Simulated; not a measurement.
## Quasiparticle gap of BP (honeycomb multilayer)

How far does one-shot GW move the PBE gap of BP (honeycomb multilayer)?

Main program and level: unnamed code; PBE, then G0W0 on it, plane waves, PAW.

### Step 1. Set-up

The cell holds 4 atoms: 2 B and 2 P. Cell: a = 3.203 Å, b = 3.203 Å, c = 31.000 Å, α = 90.0°, β = 90.0°, γ = 120.0°. Regions: layer 1 (BP-hc), 2 atoms (1 B and 1 P); layer 2 (BP-hc), 2 atoms (1 B and 1 P). Vacuum lies along c.

The structure was relaxed with PBE-D3(BJ). The runs that relaxed it are not among those shown. The default PAW set here is soft_2. Its files were made with PBE. The Coulomb interaction is cut off across the vacuum.

### Step 2. The PBE band structure

Levels along a band path, at the cheap level, show where the edges lie and whether the meshes to come will hold them.

This step: DFT, PBE, plane waves, PAW.

Contents of input.yaml:

```yaml
crystal:
  lattice:
    - [3.2029207231, 0.0, 0.0]
    - [-1.6014603616, 2.7738107125, 0.0]
    - [0.0, 0.0, 31.0]
  atoms:
    - { symbol: B, position: [0.3333333333, 0.6666666667, 0.4371964119] }
    - { symbol: P, position: [0.6666666667, 0.3333333333, 0.4372224637] }
    - { symbol: B, position: [0.6666666667, 0.3333333333, 0.5628035881] }
    - { symbol: P, position: [0.3333333333, 0.6666666667, 0.5627775363] }
  periodic: [true, true, false]
kpoints:
  mp_grid: { grid: [9, 9, 1] }
  band_path:
    path:
      - [0, 0, 0]
      - [0.5, 0, 0]
      - [0.3333333333333, 0.3333333333333, 0]
      - [0, 0, 0]
    npoints: 10
hamiltonian:
  xc: pbe
scf:
  occupations: { method: fermi_dirac, width: 0.02 }
  n_extra_bands: 5
output:
  eigenvalues: true
  write_density: true
  write_potential: true
  elf: true
  volumetric_format: npy
```

Run with:

```sh
dft run input.yaml --threads 4 --pin off --max-ram 17510MiB --backend cpu --events-out ev --progress --plain --runs-dir out
```

Numbers of over 12 decimals in the logs are rounded to 6 here.

The log of the run:

```text
scf.n_extra_bands = 5 over 8 filled bands (N_el = 16.0): the run solves 13 bands
Engine: dft, aarch64-unknown-linux-gnu
Pseudopotentials: kind: paw
Pseudopotential: B, paw, valence charge 3, recommended cutoff 420 eV (normal), B.paw
Pseudopotential: P, paw, valence charge 5, recommended cutoff 420 eV (normal), P.paw
Functional definition: PBE
  parameter kappa = 0.804
  parameter beta = 0.066725
  exchange = pbe_x(kappa = kappa, mu = beta*pi^2/3)
  correlation = pbe_c(beta = beta)
Crystal: 4 atoms, lattice volume = 275.413 Å³
Basis set: ecut = 420 eV, 5455 PW (Γ)
Bands: 13, of which v1, the nominal top of the filled ones, is band 8 counted from 1 (7 counted from 0)
Symmetry: 12 space group operations
Space group: P-3m1 (ITA 164), of the structure as read, at distance tolerance 6.5e-5 Å
k-points: 12 of 81
Non-local potential: B, projectors of the file, l = 0: 2, l = 1: 2, l = 2: 1
Non-local potential: P, projectors of the file, l = 0: 2, l = 1: 2, l = 2: 2
PAW form: soft (Blöchl's): semilocal exchange-correlation on the pseudo side does not see the compensation charge
PAW one-centre angular grid: B, 110 points (default); XC on 64 Gauss nodes
PAW one-centre angular grid: P, 110 points (default); XC on 64 Gauss nodes
Initial density: superposition of atomic densities (neutral atoms: chi_scale 0, normalization atom), corrected by the library's trained network
Initial wavefunctions: pseudopotential atomic-orbital guess
Functional: x = pbe(κ = 0.804, μ = 0.219515), c = pbe(β = 0.066725)
SCF iter   1: F=—  HF=-1823.333377 eV  |F-HF|=—  |Δ(HF+E_count)|=         —  Δρ=1.27e-3  dr2=1.04e-2  ethr=1.77e-3  ⟨swp⟩=11.8  Hψ=1694  notcnv=0
preconditioner: auto → none  [insulator: Δε(μ)=1.114 eV  Ē_g=10.270 eV  σ=0.020 eV  W_gap=1.00  n_scr=16 (ndim 8)  ℏωp=9.0 eV  f_vac=0.723  D(μ)=0.00/eV (n_scr^D=0)  ε∞_Penn≈1.8]
SCF iter   2: F=—  HF=-1823.333487 eV  |F-HF|=—  |Δ(HF+E_count)|=   1.10e-4  Δρ=7.59e-4  dr2=5.75e-3  ethr=6.52e-5  ⟨swp⟩=4.8  Hψ=537  notcnv=0  defer=11
SCF iter   3: F=—  HF=-1823.332470 eV  |F-HF|=—  |Δ(HF+E_count)|=   1.02e-3  Δρ=3.36e-4  dr2=4.16e-4  ethr=3.60e-5  ⟨swp⟩=3.2  Hψ=274  notcnv=0  defer=11
SCF iter   4: F=—  HF=-1823.332648 eV  |F-HF|=—  |Δ(HF+E_count)|=   1.79e-4  Δρ=1.34e-4  dr2=3.32e-5  ethr=2.60e-6  ⟨swp⟩=3.8  Hψ=320  notcnv=0  defer=11
SCF iter   5: F=—  HF=-1823.332717 eV  |F-HF|=—  |Δ(HF+E_count)|=   6.86e-5  Δρ=2.70e-5  dr2=1.21e-6  ethr=2.07e-7  ⟨swp⟩=2.4  Hψ=285  notcnv=0  defer=11
SCF iter   6: F=—  HF=-1823.332723 eV  |F-HF|=—  |Δ(HF+E_count)|=   5.91e-6  Δρ=8.88e-6  dr2=3.29e-7  ethr=7.59e-9  ⟨swp⟩=3.1  Hψ=327  notcnv=0  defer=11
SCF iter   7: F=-1823.332723 eV  HF=-1823.332723 eV  |F-HF|=3.68e-8  |Δ(HF+E_count)|=   1.45e-7  Δρ=2.04e-6  dr2=1.71e-8  ethr=6.25e-10  ⟨swp⟩=11.2  Hψ=835  notcnv=0
SCF 1 converged in 7 iterations: F = -1823.332723 eV  dr2 = 1.71e-8
  greatest PAW one-centre occupation: 0.777 electrons in one spin orbital (limit 2), on the P atom at site 3 (counted from 0), in its partial waves of l = 0
NSCF: frozen V_eff on 31 k-points
WARN: The output density's exchange-correlation potential varies sharply where the density is thin. Do not read a vacuum level from v_tot or v_xc, or from such a field of the output density. On a cell that repeats whose density bears no net charge and no dipole along the vacuum's axis use v_es (v_loc + v_h of the components); under efield.dipole_correction with no amplitude use v_es + v_field, which holds any externa [...]
SCF converged after 7 iterations
Free energy (F): -1823.332723 eV
Harris-Foulkes:  -1823.332723 eV  (|F-HF|=3.68e-8)
Internal energy: -1823.332723 eV  (E = F + TS)
E sigma→0 (E₀):  -1823.332723 eV
Fermi energy:    -4.704630 eV
--- Per-component energies (eV) ---
  E_band       = -178.873855
  E_kinetic    = 237.911362
  E_local      = -14475.783940  (includes V_loc(G=0)·N_el)
  E_nonlocal   = 92.067168
  E_hartree    = 7091.988831
  E_xc         = -186.395624
  E_vxc        = -196.349289  (∫ρ·V_xc dr)
  E_paw        = -1296.234257  (= ΣΔE_a)
  E_vpaw       = -20.688180  (= ΣTr[D̂ρ^β])
  E_aug_tail   = 0.000001  (compensation charges beyond the density's cutoff)
  E_ewald      = 6713.113737
  E_smearing   = -0.000000  (= −TS)
  E_closure    = -0.000000  (closes the sum)
  Σ components = -1823.332723   (vs F -1823.332723, Δ=0.00e0)
--- Band table (eV; the first three rows and the last of 12) ---
  k-point 0: bands = [... 4 lower, -6.8126, -6.8126, -6.7785, -6.7785, -1.4223 (-1.4224°), -0.6655, -0.4985, -0.4985, ... 1 higher]
  k-point 1: bands = [... 4 lower, -7.7257, -7.6769, -7.1609, -7.1235, -1.2367 (-1.2367°), -0.8342 (-0.8342°), -0.7317 (-0.7318°), -0.3972, ... 1 higher]
  k-point 2: bands = [... 4 lower, -8.9579, -8.0560, -7.8500, -7.8078, -1.4968, -1.3724, -0.4527 (-0.4528°), 0.2345, ... 1 higher]
  k-point 11: bands = [... 4 lower, -11.4886, -11.4025, -5.2756, -5.2756, -4.1287, -4.1287, 0.5594, 1.9124, ... 1 higher]
  ° read free of the cell's end (the report's vacuum.weakly_bound_levels)
```

Elapsed: 1.9 s, on 4 threads of Arm Neoverse V2, shared host; peak memory 0.51 GiB.

Reading the cycles: dr2 is the Hartree energy of the density residual (eV), the measure of convergence; HF is the Harris–Foulkes estimate of the energy, which meets the free energy F at convergence.

Numbers from this step:

```yaml
filled_bands: 8
gap: 0.8759 eV
valence_top_at: k = (0.350, 0.300, 0.000)
conduction_bottom_at: k = (0.367, 0.267, 0.000)
least_direct_gap: 0.8881 eV
cell_height: 31 Å
thickness_between_outer_atoms: 3.894 Å
ionisation_potential_top_face: 5.149 eV
electron_affinity_top_face: 4.273 eV
```

The gap is indirect, with the least direct gap 0.012 eV higher.

Electronic bands along the path, in eV, zero at the top of the highest nominally filled band; v1 is the highest filled band, c1 the lowest empty one:

```tsv
point	v4	v3	v2	v1	c1	c2	c3	c4
Γ	-1.66	-1.66	-1.63	-1.63	3.73	4.48	4.65	4.65
halfway	-3.60	-2.87	-2.83	-2.70	3.51	3.64	4.83	4.92
M	-3.67	-3.62	-1.43	-0.69	1.06	1.89	2.79	2.96
halfway	-5.05	-4.98	-1.08	-0.38	1.02	1.77	4.79	4.94
K	-6.34	-6.25	-0.13	-0.13	1.02	1.02	5.71	7.06
halfway	-3.83	-3.77	-3.26	-2.38	4.25	4.76	4.93	4.97
Γ	-1.66	-1.66	-1.63	-1.63	3.73	4.48	4.65	4.65
```

Valence density in the ca plane at fractional y = 0.333, with atoms of P and B within 0.2 Å of it. It is the smooth field of the valence electrons, not physical close to the nuclei.

Ten even steps from '0' (0.00 e/Å³) to '9' (0.75 e/Å³), each cell a mean:
```
00000000000000000001489952100014797310000000
00000000000000000002685774100024897410000000
00000000000000000013661474100025656410000000
00000000000000000002686773100024898410000000
00000000000000000001479852100014796310000000
00000000000000000001246531000013565310000000
00000000000000000000235421000013554310000000
00000000000000000001256531000013675310000000
```
Columns run along c (16.0 Å, from fractional 0.18 to 0.70 of the cell), rows up along a (3.2 Å). Atoms in or near the plane, at fractional coordinates: P at (0.44, 0.67), B at (0.56, 0.67).

Electrostatic potential energy in the ca plane at fractional y = 0.333, with atoms of P and B within 0.2 Å of it. With pseudopotentials it is smooth inside the atoms' cores, unlike the true potential.

Values in eV, 5 rows by 16 columns, each cell a mean:
```
  0   0   0   0   0   0  -1 -15 -31  -4  -1 -11 -18  -2   0   0
  0   0   0   0   0   0  -1 -29 -50  -7  -1 -26 -40  -2   0   0
  0   0   0   0   0   0  -1 -16 -32  -4  -1 -12 -19  -2   0   0
  0   0   0   0   0   0   0  -4  -8  -2  -1  -7 -10  -1   0   0
  0   0   0   0   0   0   0  -4  -7  -2  -1  -7 -10  -1   0   0
```
Columns run along c (16.0 Å, from fractional 0.18 to 0.70 of the cell; values clipped at the 3rd and 97th percentile), rows up along a (3.2 Å). Atoms in or near the plane, at fractional coordinates: P at (0.44, 0.67), B at (0.56, 0.67).

### Step 3. The quasiparticle correction

G0W0 replaces the xc potential by the self-energy, built once from these orbitals. Only a window of levels is corrected, while the sums run over the empty bands that the input names.

This step: G0W0 on PBE, plane waves, PAW.

input.yaml, the sections that differ from step 2:

```yaml
kpoints:
  mp_grid: { grid: [6, 6, 1] }
scf:
  occupations: { method: fixed }
  convergence: { dr2_threshold: 1.0e-10 }
gw:
  n_empty_bands: 327
  ecut_chi: 65.0
  qp_bands: [v2, c2]
  qp_kpoints: band_edges
  screening: { model: contour_deformation }
# crystal, hamiltonian: as in step 2
# output: removed
```

The log of the run:

```text
[...]
Crystal: 4 atoms, lattice volume = 275.413 Å³
Basis set: ecut = 420 eV, 5455 PW (Γ)
Bands: 12, of which v1, the nominal top of the filled ones, is band 8 counted from 1 (7 counted from 0)
[... 1 set-up line as in the run before ...]
[...]
k-points: 7 of 36
[...]
SCF iter   1: F=—  HF=-1823.326083 eV  |F-HF|=—  |Δ(HF+E_count)|=         —  Δρ=1.24e-3  dr2=9.37e-3  ethr=1.77e-3  ⟨swp⟩=8.0  Hψ=688  notcnv=0  defer=11
[...]
SCF iter   8: F=-1823.325831 eV  HF=-1823.325831 eV  |F-HF|=1.13e-9  |Δ(HF+E_count)|=   3.44e-8  Δρ=1.85e-7  dr2=6.58e-11  ethr=1.00e-12  ⟨swp⟩=12.6  Hψ=838  notcnv=0
SCF 1 converged in 8 iterations: F = -1823.325831 eV  dr2 = 6.58e-11
[...]
NSCF: frozen V_eff on 7 k-points
G₀W₀ screening: q 1/7
[... further progress lines ...]
SCF converged after 8 iterations
Free energy (F): -1823.325831 eV
[...]
Internal energy: -1823.325831 eV  (E = F + TS)
E sigma→0 (E₀):  -1823.325831 eV
Fermi energy:    -5.269146 eV
[...]
--- Band table (eV; the first three rows and the last of 7) ---
  k-point 0: bands = [... 4 lower, -6.8072, -6.8072, -6.7732, -6.7732, -1.4191 (-1.4192°), -0.6628, -0.4934, -0.4934]
  k-point 1: bands = [... 4 lower, -8.5628, -8.3933, -7.4914, -7.4515, -1.2181 (-1.2181°), -1.0917 (-1.0916°), -0.7755, -0.1126]
  k-point 2: bands = [... 4 lower, -8.4438, -8.3985, -7.9735, -7.1117, -2.0396, -1.9479, -1.8675, -1.2302]
  k-point 6: bands = [... 4 lower, -11.4833, -11.3973, -5.2691, -5.2691, -4.1230, -4.1230, 0.5666, 1.9162]
  ° read free of the cell's end (the report's vacuum.weakly_bound_levels)
--- G₀W₀: contour deformation, 6 samples at zero and on the imaginary axis and 1 off it, 36 q-points, 327 empty bands' worth ---
  eigenvalues of the whole cell's RPA ε∞ on this k-mesh (on a slab, of 1 + 4πα/V) = 1.1861, 4.8918, 4.8918; static W/v taken at q = 0 is 0.406496
  bands read: the sum over 335 bands ends inside a degenerate multiplet in 1 slot, whose members it reads at an even weight; the widest, k=6: bands 335 to 336 (counted from 1) at 1/2 each
  gw.qp_kpoints: band_edges: 5 of 7 stored k-points solved, in 2 passes; an edge of the gap read off the rows below is read off those points alone
    valence top: of the k-points left out ik 2 came nearest to being solved in a further pass, in band 8 (counted from 1, as in the quasiparticle table): it holds the edge there only if its correction is more favourable than any solved in that band by at least 1.843 eV; those differ by 0.069 eV
    conduction bottom: of the k-points left out ik 2 came nearest to being solved in a further pass, in band 10 (counted from 1, as in the quasiparticle table): it holds the edge there only if its correction is more favourable than any solved in that band by at least 1.833 eV; those differ by 0.635 eV
    ik  band        ε_KS         Σx   Σc(E_QP)       V_xc       Z   E_QP_lin       E_QP  E_QP is
     0     7     -6.7732   -17.7991     2.3555   -15.1861  0.6736    -7.0363    -7.0307  root
     0     8     -6.7732   -17.7991     2.3555   -15.1861  0.6736    -7.0363    -7.0307  root
     0     9     -1.4191    -2.4150    -2.9080    -5.3521  0.7465    -1.3901    -1.3901  root
     0    10     -0.6628    -1.2559    -2.1058    -3.3482  0.7607    -0.6762    -0.6762  root
     1     7     -7.4914   -17.7553     2.5724   -14.8975  0.6619    -7.7847    -7.7767  root
     1     8     -7.4515   -17.7846     2.5567   -14.9458  0.6635    -7.7413    -7.7337  root
     1     9     -1.2181    -6.7142    -4.3393   -11.6253  0.6798    -0.6100    -0.6463  root
     1    10     -1.0917    -7.3435    -4.5443   -12.5090  0.6698    -0.4217    -0.4705  root
     3     7     -6.5744   -13.5510     1.5598   -11.7045  0.6330    -6.8819    -6.8611  root
     3     8     -5.8366   -13.9358     1.1963   -12.4693  0.6651    -6.1128    -6.1067  root
     3     9     -4.0872    -6.9331    -3.2796   -10.5186  0.6880    -3.7739    -3.7813  root
     3    10     -3.2493    -7.4510    -3.6462   -11.4270  0.6283    -2.9042    -2.9195  root
     5     7     -6.7744   -13.3644     1.6207   -11.4739  0.6109    -7.0662    -7.0443  root
     5     8     -5.9857   -13.6614     1.1314   -12.2623  0.6633    -6.2594    -6.2533  root
     5     9     -3.4667    -7.3886    -3.4737   -11.2136  0.6744    -3.1039    -3.1155  root
     5    10     -2.7314    -7.7292    -3.9205   -11.9975  0.6275    -2.3478    -2.3836  root
     6     7     -5.2691   -13.1059     0.5248   -12.3679  0.6750    -5.4856    -5.4823  root
     6     8     -5.2691   -13.1059     0.5248   -12.3679  0.6750    -5.4856    -5.4823  root
     6     9     -4.1230    -8.1792    -2.9884   -11.4959  0.6764    -3.7860    -3.7947  root
     6    10     -4.1230    -8.1792    -2.9884   -11.4959  0.6764    -3.7860    -3.7947  root
```

It took 41 s on 4 threads; peak memory 1.7 GiB; 2.6 min of CPU time.

Numbers from this step:

```yaml
bands_summed: 335
plane_waves_in_the_screening_matrix: 329
q_points_in_the_mesh: 36
g0w0_gap_on_the_mesh: 1.688 eV
k_of_the_valence_top: 0.3333, 0.3333, 0
k_of_the_conduction_bottom: 0.3333, 0.3333, 0
starting_gap_on_the_mesh: 1.146 eV
z_at_the_valence_top: 0.6750
z_at_the_conduction_bottom: 0.6764
least_direct_g0w0_gap_on_the_computed_points: 1.688 eV
```

The gap on the mesh goes from 1.15 eV to 1.69 eV, a correction of +0.54 eV. Between the two edge states, bare exchange in place of the xc potential would open the gap by 4.05 eV, and correlation takes back 3.51 eV. The start differs from the 0.88 eV found before because this mesh misses an edge.

Limits: finite bands, cutoff and mesh; coarse mesh for a sheet. v1 is the top filled band, c1 the lowest empty one. The levels before and after the correction (eV, zero at the valence-band top of each column):

```tsv
	conduction bottom	valence top
Kohn-Sham	1.15	0.00
G0W0	1.69	0.00
```

```tsv
	level	occupation	energy (eV)
Kohn-Sham	(0.333 0.333 0) v2-v1	2	0.000
Kohn-Sham	(0.333 0.333 0) c1-c2	0	1.146
G0W0	(0.333 0.333 0) v2-v1	2	0.000
G0W0	(0.333 0.333 0) c1-c2	0	1.688
```

How the two edges are built up, in eV (the quasiparticle level is the starting level plus Σx plus Σc less Vxc):

```tsv
run	edge	start	Σx	Σc	Vxc	Z	QP
G0W0	valence top	-5.27	-13.11	0.52	-12.37	0.68	-5.48
G0W0	conduction bottom	-4.12	-8.18	-2.99	-11.50	0.68	-3.79
```

### Step 4. Summary of results

| Quantity | Value |
| --- | --- |
| PBE gap | 0.88 eV, indirect (only 12 meV under the direct gap) |
| G0W0 gap on the mesh | 1.69 eV, from k = (0.333, 0.333, 0.000) to k = (0.333, 0.333, 0.000) |
| GW settings | 6×6×1 mesh, 327 empty bands, screening to 65 eV |
| known limits | not at the basis limit; coarse mesh for a sheet |

In words: The starting gap on the GW mesh lies 0.27 eV above that of the first step, which used other files or more points, so the gap over the zone is lower by roughly that much. G0W0 changes the gap by +0.54 eV, from 1.15 eV to 1.69 eV on the mesh: the valence edge shifts by −0.21 eV and the conduction edge by +0.33 eV on the run's own scale; in a sheet such absolute shifts are far from their band limit. Z is 0.68 and 0.68 at the edges. The GW step took 41 s, about 22 times the 1.9 s of the PBE step. Bands and cutoff are finite, so the gap is not at the basis limit. The miss can reach some tenths of an eV and take either sign; the mesh is an error of its own. The mesh in the plane is coarse for a sheet; gap and any exciton binding can still move on denser ones.

[Paths, hosts, dates, memory and timing lines, banners, echoed tables and standing remarks are left out of the program output.]

[Logs are printed without paths, hosts, clocks, repeated set-up lines and the standing remarks that a program may print on its own settings, such as how far it seeks lower states.]

[Runs of the session that timed out or met a known fault of the program may be left out.]

[Cells called generated may have been cut or substituted from an entry of the Crystallography Open Database or the Materials Project.]

[Hosts, paths, dates, database ids (printed as entryN), source tags and the programs' standing remarks are cut or masked in the printed files.]
